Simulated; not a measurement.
# LiF (001) on SrIrO3(001): work function and capacitance

How does LiF (001) on SrIrO3(001) act as a gate dielectric or work-function layer?

Calculated with an electronic-structure code; plane-wave DFT, PBE-D3(BJ), built-in PAW.

### Step 1. Starting point

The cell holds 15 atoms: 3 Sr, 9 O and 3 Ir. Cell: a = 4.030 Å, b = 4.030 Å, c = 27.718 Å, α = 90.0°, β = 90.0°, γ = 90.0°. Vacuum lies along c.

### Step 2. The bare metal

The metal alone, strained to the film's lattice, gives the work function from which the change is counted. The dipole correction removes the false field that a one-sided slab makes across the periodic vacuum, so each face gets a flat vacuum level of its own.

File input.yaml:

```yaml
crystal:
  lattice:
    - [4.0300000026, 0.0, 0.0]
    - [0.0, 4.0300000026, 0.0]
    - [0.0, 0.0, 27.7178623616]
  atoms:
    - { symbol: Sr, position: [0.0, 0.0, 0.3247003641] }
    - { symbol: O, position: [0.5, 0.5, 0.3247003641] }
    - { symbol: Ir, position: [0.5, 0.5, 0.3948202184] }
    - { symbol: O, position: [0.0, 0.5, 0.3948202184] }
    - { symbol: O, position: [0.5, 0.0, 0.3948202184] }
    - { symbol: Sr, position: [0.0, 0.0, 0.4649400728] }
    - { symbol: O, position: [0.5, 0.5, 0.4649400728] }
    - { symbol: Ir, position: [0.5, 0.5, 0.5350599272] }
    - { symbol: O, position: [0.0, 0.5, 0.5350599272] }
    - { symbol: O, position: [0.5, 0.0, 0.5350599272] }
    - { symbol: Sr, position: [0.0, 0.0, 0.6051797816] }
    - { symbol: O, position: [0.5, 0.5, 0.6051797816] }
    - { symbol: Ir, position: [0.5, 0.5, 0.6752996359] }
    - { symbol: O, position: [0.0, 0.5, 0.6752996359] }
    - { symbol: O, position: [0.5, 0.0, 0.6752996359] }
kpoints:
  mp_grid: { grid: [8, 8, 1] }
hamiltonian:
  xc: pbe
  dispersion: d3bj
scf:
  occupations: { method: fermi_dirac, width: 0.1 }
  convergence: { dr2_threshold: 1.0e-09 }
efield:
  axis: 3
  dipole_correction: true
  ramp_position: 0.97
  ramp_width: 0.06
relax:
  f_tol: 0.01
  max_steps: 90
  constraints: [{ sites: [0, 1, 2, 3, 4] }]
output:
  write_potential: true
  write_density: true
  volumetric_format: npy
```

Run with:

```sh
> dft run input.yaml --threads 4 --pin off --max-ram 12288MiB --backend cpu --events-out ev --progress --plain --runs-dir out
```

Planned after this: film on the metal, relaxed, 19 atoms, units 1; atoms held, 19 atoms, units 1, field 0.1 V/Å; atoms held, 19 atoms, units 1, field -0.1 V/Å; film on the metal, relaxed, 23 atoms, units 2; atoms held, 23 atoms, units 2, field 0.1 V/Å; single point, 23 atoms, units 2, field -0.1 V/Å; film on the metal, relaxed, 27 atoms, units 3; single point, 27 atoms, units 3, field 0.1 V/Å; single point, 27 atoms, units 3, field -0.1 V/Å; film on the metal, relaxed, 35 atoms, units 5; atoms held, 35 atoms, units 5, field 0.1 V/Å; atoms held, 35 atoms, units 5, field -0.1 V/Å; work function against thickness; the same run with other settings; A changed input.

**Question.** What will these runs give for the work function with 5 units?

The thickest film changes the work function by -1.94 eV, to 4.02 eV; no ε of the film was obtained. The change is set by the first layers and then levels off. A fall is what compression of the metal's electron tail, or electrons passing from film to metal, would give.

| Quantity | Value |
| --- | --- |
| work function of the strained metal | 5.96 eV |
| work function with 1 unit | 4.55 eV |
| work function with 2 units | 3.96 eV |
| work function with 5 units | 4.02 eV |

In some field runs the program warns of electrons in the vacuum, so the response of those films is left out. Film thickness counts from the metal's top layer to the film's top atom, and the fit includes the thinnest film, which has no interior. The metal is strained by 2.0 % against its tabulated lattice to fit the film, and one registry was run. In 4 runs of the series (0.1 V/Å) the program warns that electrons reach the sawtooth's ramp, which makes dipole and work function less sure.

Wall times in the study that this comes from, which may hold more runs than are used here (PBE-D3(BJ), k-mesh 8×8×1), all on 4 threads of Arm Neoverse V1, shared host:

| run | formula | atoms | charge | cutoff | runs | wall time |
| --- | --- | --- | --- | --- | --- | --- |
| relaxation of atoms | SrIrO3 | 15 | 0 | 420 eV | 1 | 4.8 min |
| relaxation of atoms | Sr3Li2Ir3O9F2 | 19 | 0 | 420 eV | 1 | 4.5 min |
| SCF | Sr3Li2Ir3O9F2 | 19 | 0 | 420 eV | 2 | 65 to 67 s each |
| relaxation of atoms and DOS | Sr3Li4Ir3O9F4 | 23 | 0 | 420 eV | 1 | 7.1 min |
| SCF | Sr3Li4Ir3O9F4 | 23 | 0 | 420 eV | 2 | 96 to 98 s each |
| relaxation of atoms | SrLi2IrO3F2 | 27 | 0 | 420 eV | 1 | 8.2 min |
| SCF | SrLi2IrO3F2 | 27 | 0 | 420 eV | 2 | 2.2 to 2.3 min each |
| relaxation of atoms | Sr3Li10Ir3O9F10 | 35 | 0 | 420 eV | 1 | 11 min |
| SCF | Sr3Li10Ir3O9F10 | 35 | 0 | 420 eV | 2 | 3.3 to 4.2 min each |
| SCF (ended with an error) | Sr3Li2Ir3O9F2 | 19 | 0 | – | 1 | 0.02 s |
| SCF (ended with an error) | Sr3Li2Ir3O9F2 | 19 | +1 | – | 1 | 0.02 s |

[Logs are printed without paths, hosts, clocks, repeated set-up lines and the standing remarks that a program may print on its own settings, such as how far it seeks lower states.]

[Hosts, paths, dates, database ids (printed as entryN), source tags and the programs' standing remarks are cut or masked in the printed files.]

[Maps of the electrostatic potential energy from the program leave out the sawtooth potential of an applied field or a dipole correction, so their vacuum need not be flat; planar profiles and work functions include it.]
